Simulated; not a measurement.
## Ga2Se2 bilayer (AA') in a perpendicular field

Wanted: the out-of-plane response of the Ga2Se2 bilayer (AA'). A positive field points along +c.

Calculated with an electronic-structure code; plane-wave DFT, PBE-D3(BJ), built-in PAW, in the first sound run; inputs show where later runs differ.

This is a report of a sequence of runs, with most program output left out.

### Step 1. Set-up

The cell holds 8 atoms: 4 Se and 4 Ga. Cell: a = 3.822 Å, b = 3.822 Å, c = 30.238 Å, α = 90.0°, β = 90.0°, γ = 120.0°. Regions: layer 1: Ga2Se2, 4 atoms (2 Se and 2 Ga); layer 2: Ga2Se2, 4 atoms (2 Se and 2 Ga). Vacuum lies along c.

As a file:

```cif
data_structure
_symmetry_space_group_name_H-M 'P 1'
_symmetry_Int_Tables_number 1
_cell_length_a 3.8220
_cell_length_b 3.8220
_cell_length_c 30.2382
_cell_angle_alpha 90.000
_cell_angle_beta 90.000
_cell_angle_gamma 120.000
_cell_volume 382.53
loop_
_atom_site_label
_atom_site_type_symbol
_atom_site_fract_x
_atom_site_fract_y
_atom_site_fract_z
_atom_site_occupancy
Se1 Se 0.33333 0.66667 0.29764 1
Ga2 Ga 0.00000 0.00000 0.33284 1
Ga3 Ga 0.00000 0.00000 0.41353 1
Se4 Se 0.33333 0.66667 0.44874 1
Se5 Se 0.00000 0.00000 0.55126 1
Ga6 Ga 0.33333 0.66667 0.58647 1
Ga7 Ga 0.33333 0.66667 0.66716 1
Se8 Se 0.00000 0.00000 0.70236 1
```

### Step 2. Relaxation

The starting cell is a guess, so the in-plane lattice and the atoms are relaxed first, with the slab cut off from its images along the normal. The program lengthens the vector along the normal by itself, so c and the volume that it reports differ from the typed ones.

input.yaml

```yaml
crystal:
  lattice:
    - [3.822, 0.0, 0.0]
    - [-1.911, 3.3099490933, 0.0]
    - [0.0, 0.0, 30.2382099526]
  atoms:
    - { symbol: Se, position: [0.3333333333, 0.6666666667, 0.2976366661] }
    - { symbol: Ga, position: [0.0, 0.0, 0.3328422054] }
    - { symbol: Ga, position: [0.0, 0.0, 0.4135348127] }
    - { symbol: Se, position: [0.3333333333, 0.6666666667, 0.4487403519] }
    - { symbol: Se, position: [0.0, 0.0, 0.5512596481] }
    - { symbol: Ga, position: [0.3333333333, 0.6666666667, 0.5864651873] }
    - { symbol: Ga, position: [0.3333333333, 0.6666666667, 0.6671577946] }
    - { symbol: Se, position: [0.0, 0.0, 0.7023633339] }
  periodic: [true, true, false]
kpoints:
  mp_grid: { grid: [12, 12, 1] }
hamiltonian:
  xc: pbe
  dispersion: d3bj
scf:
  occupations: { method: fermi_dirac, width: 0.05 }
  convergence: { dr2_threshold: 1.0e-09 }
relax:
  f_tol: 0.004
  max_steps: 90
  cell: {}
output:
  write_potential: true
  write_density: true
  volumetric_format: npy
```

Launch:

```sh
dft run input.yaml --threads 8 --pin off --max-ram 12288MiB --backend cpu --events-out ev --progress --plain --runs-dir out
```

The job ended after 55 s (8 threads of Arm Neoverse V2, shared host; peak memory 2.4 GiB; 7.1 min of CPU time).

Relaxation path:

| step | energy less that of the first step (eV) | largest force component (eV/Å) | volume (Å³) |
| --- | --- | --- | --- |
| 1 | 0.0000 | 0.6782 | 610.73 |
| 2 | -0.1140 | 0.3594 | 591.17 |
| 3 | -0.1502 | 0.0837 | 595.64 |
| 4 | -0.1518 | 0.0285 | 595.32 |
| 5 | -0.1513 | 0.0733 | 595.24 |
| 6 | -0.1521 | 0.0049 | 594.71 |
| 7 | -0.1522 | 0.0004 | 594.18 |
| 8* | -0.1512 | 0.0004 | 594.18 |

Relaxation steps marked * repeat the geometry before them on a plane-wave basis chosen anew for their cell, so energy and pressure can jump there. Relaxation step 5 was tried and not accepted.

The run keeps the 12 symmetry operations that it works with, so distortions that break them were not tested.

| cell as run | before | after | change |
| --- | --- | --- | --- |
| a (Å) | 3.822 | 3.770 | -1.4 % |
| b (Å) | 3.822 | 3.770 | -1.4 % |

The atoms that moved most (Å, along periodic axes as changes of fractional coordinates times the final cell, across vacuum about the mean position):

| atom | dx | dy | dz | length |
| --- | --- | --- | --- | --- |
| Se8 | 0.000 | 0.000 | 0.281 | 0.281 |
| Se1 | 0.000 | 0.000 | -0.281 | 0.281 |
| Ga7 | 0.000 | 0.000 | 0.165 | 0.165 |
| Ga2 | 0.000 | 0.000 | -0.165 | 0.165 |
| Ga6 | 0.000 | 0.000 | 0.160 | 0.160 |
| Ga3 | 0.000 | 0.000 | -0.160 | 0.160 |
| Se4 | 0.000 | 0.000 | -0.046 | 0.046 |
| Se5 | 0.000 | 0.000 | 0.046 | 0.046 |

The relaxed structure:

```cif
data_structure
_symmetry_space_group_name_H-M 'P 1'
_symmetry_Int_Tables_number 1
_cell_length_a 3.7699
_cell_length_b 3.7699
_cell_length_c 48.2764
_cell_angle_alpha 90.000
_cell_angle_beta 90.000
_cell_angle_gamma 120.000
_cell_volume 594.18
loop_
_atom_site_label
_atom_site_type_symbol
_atom_site_fract_x
_atom_site_fract_y
_atom_site_fract_z
_atom_site_occupancy
Se1 Se 0.33333 0.66667 0.18060 1
Ga2 Ga 0.00000 0.00000 0.20507 1
Ga3 Ga 0.00000 0.00000 0.25571 1
Se4 Se 0.33333 0.66667 0.28013 1
Se5 Se 0.00000 0.00000 0.34623 1
Ga6 Ga 0.33333 0.66667 0.37065 1
Ga7 Ga 0.33333 0.66667 0.42129 1
Se8 Se 0.00000 0.00000 0.44576 1
```

The lattice constant a goes from 3.822 to 3.770 Å.

### Step 3. Single point, field 0

A sawtooth potential applies the field, turning back in the middle of the vacuum. With the dipole correction the typed value is the field outside the slab. The induced dipole is small, so the SCF threshold is tight.

The cell differs from the one that the last finished run ended in (c 48.276 → 30.801 Å).

input.yaml

```yaml
crystal:
  lattice:
    - [3.7698586711, 0.0, 0.0]
    - [-1.8849293355, 3.2647933778, 0.0]
    - [0.0, 0.0, 30.8009422247]
  atoms:
    - { symbol: Se, position: [0.3333333333, 0.6666666667, 0.2921988533] }
    - { symbol: Ga, position: [0.0, 0.0, 0.3305481336] }
    - { symbol: Ga, position: [0.0, 0.0, 0.4099257479] }
    - { symbol: Se, position: [0.3333333333, 0.6666666667, 0.4481989837] }
    - { symbol: Se, position: [0.0, 0.0, 0.5518010163] }
    - { symbol: Ga, position: [0.3333333333, 0.6666666667, 0.5900742521] }
    - { symbol: Ga, position: [0.3333333333, 0.6666666667, 0.6694518664] }
    - { symbol: Se, position: [0.0, 0.0, 0.7078011467] }
kpoints:
  mp_grid: { grid: [12, 12, 1] }
  band_path:
    path: [[0, 0, 0], [0.5, 0, 0], [0.33333333, 0.33333333, 0], [0, 0, 0]]
    npoints: 16
hamiltonian:
  xc: pbe
  dispersion: d3bj
scf:
  occupations: { method: fermi_dirac, width: 0.02585 }
  convergence: { dr2_threshold: 1.0e-10 }
efield:
  axis: 3
  dipole_correction: true
  ramp_position: 0.97
  ramp_width: 0.06
  amplitude: 0
output:
  dos: { projected: true, e_range: [-6, 5] }
  bader: true
  write_potential: true
  write_density: true
  volumetric_format: npy
  elf: true
```

Run time: 27 s. Hardware: 8 threads; peak memory 2 GiB; 3.6 min of CPU time.

This step gave:

```yaml
gap_on_the_k_mesh: 1.529 eV
dipole_along_the_normal: 8.96e-6 e·Å
gap_along_the_path: 1.530 eV
smallest_direct_gap_along_the_path: 1.579 eV
ionisation_energy_upper_face: 5.469 eV
electron_affinity_upper_face: 3.939 eV
gap_the_smaller_of_path_and_mesh: 1.529 eV
```

Running mean over a fixed 2.7 Å (it still follows the layers) of the planar mean; the ramp of the sawtooth is left out. Table of electron's electrostatic potential energy less the Fermi level by z:

z (Å), electron's electrostatic potential energy less the Fermi level (eV) and a bar from the least value:
```
      3.5       4.68 ##############################
      4.0       4.68 ##############################
      4.5       4.68 ##############################
      5.0       4.68 ##############################
      5.5       4.67 ##############################
      6.0       4.64 ##############################
      6.5       4.49 #############################
      7.0       3.87 ###########################
      7.5       2.52 #######################
      8.0       0.81 #################
      8.5      -1.27 ##########
      9.0      -3.05 ####
      9.5      -4.15 
     10.0      -3.81 #
     10.5      -2.92 ####
     11.0      -2.26 #######
     11.5      -2.06 #######
     12.0      -2.50 ######
     12.5      -3.27 ###
     13.0      -4.12 
     13.5      -3.90 #
     14.0      -2.48 ######
     14.5      -0.67 ############
     15.0       0.69 #################
     15.5       0.91 #################
     16.0       0.31 ###############
     16.5      -1.42 #########
     17.0      -3.12 ####
     17.5      -4.19 
     18.0      -3.83 #
     18.5      -2.93 ####
     19.0      -2.27 #######
     19.5      -2.06 #######
     20.0      -2.50 ######
     20.5      -3.26 ###
     21.0      -4.10 
     21.5      -3.85 #
     22.0      -2.39 ######
     22.5      -0.44 #############
     23.0       1.54 ###################
     23.5       3.11 #########################
     24.0       4.22 ############################
     24.5       4.57 ##############################
     25.0       4.65 ##############################
     25.5       4.67 ##############################
     26.0       4.68 ##############################
     26.5       4.68 ##############################
     27.0       4.68 ##############################
     27.5       4.68 ##############################
```

The density of states has structure finer than the step of the table below, so its rows give means over 0.25 eV, whole bins alone (the curve runs from -6 to 2.71 eV). Peaks (eV: height): -4.790: 11.7, -4.430: 11.2, -2.750: 11.4, -2.640: 21.5, -2.420: 11.9, -1.340: 13.4, 2.050: 10.00.

The density of states by energy, zero at the Fermi level of the run, which the smearing sets inside the gap; means over each step:

| energy (eV) | density of states (states/eV a cell) |
| --- | --- |
| -5.75 | 1.08 |
| -5.50 | 0.942 |
| -5.25 | 0.904 |
| -5.00 | 1.27 |
| -4.75 | 2.78 |
| -4.50 | 6.32 |
| -4.25 | 5.63 |
| -4.00 | 3.24 |
| -3.75 | 4.09 |
| -3.50 | 6.72 |
| -3.25 | 6.55 |
| -3.00 | 7.51 |
| -2.75 | 10.7 |
| -2.50 | 8.08 |
| -2.25 | 6.50 |
| -2.00 | 4.60 |
| -1.75 | 3.50 |
| -1.50 | 2.77 |
| -1.25 | 2.66 |
| -1.00 | 0.895 |
| -0.75 | 0.713 |
| -0.50 | 0 |
| -0.25 | 0 |
| 0.00 | 0 |
| 0.25 | 0 |
| 0.50 | 0 |
| 0.75 | 0.0119 |
| 1.00 | 0.616 |
| 1.25 | 2.27 |
| 1.50 | 5.25 |
| 1.75 | 7.45 |
| 2.00 | 8.03 |
| 2.25 | 6.16 |
| 2.50 | 2.15 |

Projected DOS per atom over height of the atomic layer and energy from the Fermi level. Layers: Se Ga Ga Se Se Ga Ga Se from below.

Values in states/eV, 22 rows by 8 columns, each cell a mean:
```
0.16 0.30 0.29 0.17 0.17 0.29 0.30 0.16
0.69 1.01 1.04 0.70 0.70 1.04 1.01 0.69
0.71 1.02 0.96 0.69 0.69 0.96 1.02 0.71
0.31 0.44 0.48 0.31 0.31 0.48 0.44 0.31
0.04 0.05 0.08 0.05 0.05 0.08 0.05 0.04
0.00 0.00 0.00 0.00 0.00 0.00 0.00 0.00
0.00 0.00 0.00 0.00 0.00 0.00 0.00 0.00
0.00 0.00 0.00 0.00 0.00 0.00 0.00 0.00
0.06 0.02 0.02 0.06 0.06 0.02 0.02 0.06
0.14 0.06 0.07 0.18 0.18 0.07 0.06 0.14
0.53 0.20 0.23 0.50 0.50 0.23 0.20 0.53
0.72 0.27 0.26 0.66 0.66 0.26 0.27 0.72
1.09 0.48 0.48 1.02 1.02 0.48 0.48 1.09
1.78 0.45 0.54 1.90 1.90 0.54 0.45 1.78
1.55 0.42 0.39 1.32 1.32 0.39 0.42 1.55
1.37 0.50 0.38 1.14 1.14 0.38 0.50 1.37
0.56 0.26 0.27 0.64 0.64 0.27 0.26 0.56
0.84 0.52 0.52 0.88 0.88 0.52 0.52 0.84
0.53 0.36 0.43 0.79 0.79 0.43 0.36 0.53
0.21 0.13 0.13 0.23 0.23 0.13 0.13 0.21
0.14 0.09 0.09 0.14 0.14 0.09 0.09 0.14
0.16 0.12 0.11 0.16 0.16 0.11 0.12 0.16
```
Columns: height of the atomic layer (Å) from 9 to 21.8 (not evenly spaced); rows upwards: energy from the Fermi level (eV) from -5.96 to 2.68.

Electronic bands along the path, in eV, zero at the Fermi level of the run, which the smearing sets inside the gap:

| point | band 55 | band 56 | band 57 | band 58 | band 59 | band 60 | band 61 | band 62 |
| --- | --- | --- | --- | --- | --- | --- | --- | --- |
| Γ | -1.59 | -1.54 | -1.54 | -0.84 | 0.74 | 1.28 | 1.84 | 1.90 |
| halfway | -2.28 | -2.20 | -1.40 | -1.19 | 1.55 | 1.78 | 1.94 | 1.99 |
| M | -2.74 | -2.72 | -2.59 | -2.32 | 0.90 | 1.08 | 1.32 | 1.37 |
| halfway | -2.78 | -2.71 | -2.46 | -2.33 | 1.64 | 1.71 | 1.75 | 2.05 |
| K | -2.78 | -2.78 | -2.44 | -2.44 | 1.26 | 1.57 | 2.20 | 2.20 |
| halfway | -2.81 | -2.80 | -1.41 | -1.33 | 2.23 | 2.31 | 2.45 | 2.50 |
| Γ | -1.59 | -1.54 | -1.54 | -0.84 | 0.74 | 1.28 | 1.84 | 1.90 |

Valence density in the ca plane at fractional y = 0.667, with atoms of Se and Ga within 0.2 Å of it. It is the smooth field of the valence electrons, not physical close to the nuclei.

Values in e/Å³, 6 rows by 16 columns, each cell a mean:
```
 0  0  0  0  0  0  0  0  0  0  0  0  0  0  0  0
 0  0  0  0  0  0  0  0  0  0  0  0  0  0  0  0
 0  0  0  0  0  0  0  1  0  0  0  0  1  0  0  0
 0  0  0  0  0  0  1 15  1  0  0  1 15  1  0  0
 0  0  0  0  0  0  0  9  1  0  0  1  9  0  0  0
 0  0  0  0  0  0  0  1  0  0  0  0  1  0  0  0
```
Columns run along c (16.0 Å, from fractional 0.05 to 0.57 of the cell), rows up along a (3.8 Å). Atoms in or near the plane, at fractional coordinates: Se at (0.29, 0.33), Se at (0.45, 0.33).

ELF in the ca plane at fractional y = 0.667, with atoms of Se and Ga within 0.2 Å of it. It is the smooth field of the valence electrons, not physical close to the nuclei.

Ten even steps from '0' (0.00) to '9' (0.88), each cell a mean:
```
00000000000000000112333223454322333210036777
00000000000000000000122223454322221000047777
00000000000000000123444323444323444320026777
00000000000000024677887532222246788763003566
00000000000001257999888742101257888997101233
00000000000001368998457752000267745899300022
00000000000001479997227752000267623799400012
00000000000001368998568752000257856898300122
00000000000000247899888742101257888986101244
00000000000000013567777532222235777752013566
```
Columns run along c (16.0 Å, from fractional 0.05 to 0.57 of the cell), rows up along a (3.8 Å). Atoms in or near the plane, at fractional coordinates: Se at (0.29, 0.33), Se at (0.45, 0.33).

Electrostatic potential energy in the ca plane at fractional y = 0.667, with atoms of Se and Ga within 0.2 Å of it. With pseudopotentials it is smooth inside the atoms' cores, unlike the true potential.

Values in eV, 6 rows by 16 columns, each cell a mean:
```
  6   6   6   6   6   6   6   3  -1   1   1  -1   3   5   4  -2
  6   6   6   6   6   6   5   2  -1   2   2  -1   2   5   5   0
  6   6   6   6   6   6   2 -12  -2   4   4  -3 -11   2   5   2
  6   6   6   6   6   6  -5  -9  -8   5   5  -9  -9  -4   5  -1
  6   6   6   6   6   6  -4 -12  -7   5   5  -8 -13  -3   5   0
  6   6   6   6   6   6   4  -6   0   3   3  -1  -6   4   5   2
```
Columns run along c (16.0 Å, from fractional 0.05 to 0.57 of the cell; values clipped at the 3rd and 97th percentile), rows up along a (3.8 Å). Atoms in or near the plane, at fractional coordinates: Se at (0.29, 0.33), Se at (0.45, 0.33).

The gap is 1.53 eV, with the valence edge 5.47 eV and the conduction edge 3.94 eV under the upper vacuum level.

### Step 4. Atoms held, field 0.1 V/Å

Edit input.yaml of step 3 so:

```diff
@@ -30,6 +30,4 @@
   ramp_width: 0.06
-  amplitude: 0
+  amplitude: 0.1
 output:
-  dos: { projected: true, e_range: [-6, 5] }
-  bader: true
   write_potential: true
@@ -37,2 +35 @@
   volumetric_format: npy
-  elf: true
```

The job ended after 19 s (8 threads; peak memory 1.8 GiB; 2.4 min of CPU time).

The dipole is 0.0924 e·Å, and the gap 1.518 eV.

### Step 5. Single point, field -0.1 V/Å

Edit input.yaml of step 4 so:

```diff
@@ -30,3 +30,3 @@
   ramp_width: 0.06
-  amplitude: 0.1
+  amplitude: -0.1
 output:
```

It took 19 s on 8 threads; peak memory 1.8 GiB.

The dipole is -0.0924 e·Å, and the gap 1.518 eV.

### Step 6. Atoms held, field 0.5 V/Å

Edit input.yaml of step 5 so:

```diff
@@ -30,3 +30,3 @@
   ramp_width: 0.06
-  amplitude: -0.1
+  amplitude: 0.5
 output:
```

The job ended after 21 s (8 threads; peak memory 1.8 GiB; 2.8 min of CPU time).

The dipole is 0.463 e·Å, and the gap 1.290 eV.

### Step 7. Atoms held, field -0.3 V/Å

Edit input.yaml of step 6 so:

```diff
@@ -30,4 +30,6 @@
   ramp_width: 0.06
-  amplitude: 0.5
+  amplitude: -0.3
 output:
+  dos: { projected: true, e_range: [-6, 5] }
+  bader: true
   write_potential: true
@@ -35 +37,2 @@
   volumetric_format: npy
+  elf: true
```

The job ended after 30 s (8 threads; peak memory 2 GiB; 3.9 min of CPU time).

The dipole is -0.277 e·Å, and the gap 1.433 eV.

### Step 8. Response, atoms held

This step: plane-wave DFT, PBE-D3(BJ), built-in PAW; response to a field along the normal, atoms held.

The dipoles give the slope, and the difference of two potentials shows where the field is screened.

This step gave:

- equivalent conductor thickness p/(ε₀AE): 13.59 Å
- distance between the outer atoms: 12.80 Å

Table of dipole of the cell by applied field:

| applied field (V/Å) | dipole of the cell (e·Å) |
| --- | --- |
| -0.300 | -0.277 |
| -0.100 | -0.0924 |
| 0.000 | 9.0e-6 |
| 0.100 | 0.0924 |
| 0.500 | 0.463 |

Local field over the applied field, running mean. From the potentials at -0.1 and 0.1 V/Å; running mean over 2.5 Å. Local field over applied field against z:

| z (Å) | local field over applied field |
| --- | --- |
| 5 | 0.995 |
| 6 | 0.962 |
| 7 | 0.793 |
| 8 | 0.454 |
| 9 | 0.145 |
| 10 | 0.0687 |
| 11 | 0.0968 |
| 12 | 0.0865 |
| 13 | 0.0678 |
| 14 | 0.156 |
| 15 | 0.316 |
| 16 | 0.296 |
| 17 | 0.123 |
| 18 | 0.0659 |
| 19 | 0.0969 |
| 20 | 0.0865 |
| 21 | 0.0716 |
| 22 | 0.192 |
| 23 | 0.526 |
| 24 | 0.844 |
| 25 | 0.974 |
| 26 | 0.997 |

Electrons, planar mean, per unit field. The induced electron density by z:

| z (Å) | induced electron density (e/Å³ per V/Å) |
| --- | --- |
| 4.5 | 7.2e-6 |
| 5.0 | 2.2e-5 |
| 5.5 | 6.5e-5 |
| 6.0 | 1.8e-4 |
| 6.5 | 4.9e-4 |
| 7.0 | 0.00120 |
| 7.5 | 0.00254 |
| 8.0 | 0.00351 |
| 8.5 | 0.00190 |
| 9.0 | 8.6e-4 |
| 9.5 | 3.0e-4 |
| 10.0 | -9.1e-4 |
| 10.5 | -6.2e-4 |
| 11.0 | 6.6e-4 |
| 11.5 | -2.0e-4 |
| 12.0 | -4.5e-4 |
| 12.5 | 0.00118 |
| 13.0 | 4.3e-4 |
| 13.5 | -4.4e-4 |
| 14.0 | -0.00109 |
| 14.5 | -0.00219 |
| 15.0 | -0.00183 |
| 15.5 | 5.0e-4 |
| 16.0 | 0.00235 |
| 16.5 | 0.00167 |
| 17.0 | 7.9e-4 |
| 17.5 | 1.8e-4 |
| 18.0 | -8.4e-4 |
| 18.5 | -5.8e-4 |
| 19.0 | 6.2e-4 |
| 19.5 | -2.5e-4 |
| 20.0 | -4.6e-4 |
| 20.5 | 0.00126 |
| 21.0 | 4.3e-4 |
| 21.5 | -5.7e-4 |
| 22.0 | -0.00114 |
| 22.5 | -0.00274 |
| 23.0 | -0.00334 |
| 23.5 | -0.00194 |
| 24.0 | -8.5e-4 |
| 24.5 | -3.3e-4 |
| 25.0 | -1.2e-4 |
| 25.5 | -4.2e-5 |
| 26.0 | -1.4e-5 |
| 26.5 | -4.6e-6 |

The smaller of the gaps on the path and on the k-mesh, counted as 0 under 0.03 eV. Gap against applied field:

| applied field (V/Å) | gap (eV) |
| --- | --- |
| -0.300 | 1.43 |
| -0.100 | 1.52 |
| 0.000 | 1.53 |
| 0.100 | 1.52 |
| 0.500 | 1.29 |

By hand: between -0.1 and 0.1 V/Å the dipole changes by 0.1848 e·Å, a slope of 0.9242 e·Å²/V. A perfect conductor of thickness t has p = ε₀AEt, so t = 180.95 × 0.9242 / 12.308 = 13.59 Å (e/ε₀ = 180.95 V·Å, A in Å²).

The induced dipole is that of a conductor 13.59 Å thick.

### Step 9. Field on, atoms free, field 0.1 V/Å

This step: plane-wave DFT, PBE-D3(BJ), built-in PAW.

Now the atoms may follow the field. A weak field makes forces of meV/Å to tens of meV/Å, so the force tolerance is set well below the usual one.

Edit input.yaml of step 7 so:

```diff
@@ -16,5 +16,2 @@
   mp_grid: { grid: [12, 12, 1] }
-  band_path:
-    path: [[0, 0, 0], [0.5, 0, 0], [0.33333333, 0.33333333, 0], [0, 0, 0]]
-    npoints: 16
 hamiltonian:
@@ -30,6 +27,7 @@
   ramp_width: 0.06
-  amplitude: -0.3
+  amplitude: 0.1
+relax:
+  f_tol: 0.001
+  max_steps: 60
 output:
-  dos: { projected: true, e_range: [-6, 5] }
-  bader: true
   write_potential: true
@@ -37,2 +35 @@
   volumetric_format: npy
-  elf: true
```

Run time: 20 s. Hardware: 8 threads; peak memory 1.5 GiB.

No atom moved by 0.005 Å in the relaxation.

This step gave:

```
gap on the k-mesh       : 1.519 eV
dipole along the normal : 0.09349 e·Å
```

The relaxation took 3 steps and lowered the energy by 5.4e-5 eV; the largest force on the free atoms ends at 9.1e-4 eV/Å.

The dipole is 0.0935 e·Å, and the gap on the mesh 1.519 eV.

### Step 10. Relaxing in the field, field -0.1 V/Å

The opposite sign, again from the field-free geometry; the difference of the two cancels what relaxes without a field.

Edit input.yaml of step 9 so:

```diff
@@ -27,3 +27,3 @@
   ramp_width: 0.06
-  amplitude: 0.1
+  amplitude: -0.1
 relax:
```

Elapsed: 20 s, on 8 threads; peak memory 1.5 GiB.

No atom moved by 0.005 Å in the relaxation.

This step gave:

```
dipole along the normal : -0.09349 e·Å
```

The relaxation took 3 steps and lowered the energy by 5.4e-5 eV; the largest force on the free atoms ends at 9.1e-4 eV/Å.

The dipole is -0.0935 e·Å, and the gap on the mesh 1.519 eV.

(Continued in part 2 of 2.)

[Logs are printed without paths, hosts, clocks, repeated set-up lines and the standing remarks that a program may print on its own settings, such as how far it seeks lower states.]

[Hosts, paths, dates, database ids (printed as entryN), source tags and the programs' standing remarks are cut or masked in the printed files.]

[Maps of the electrostatic potential energy from the program leave out the sawtooth potential of an applied field or a dipole correction, so their vacuum need not be flat; planar profiles and work functions include it.]
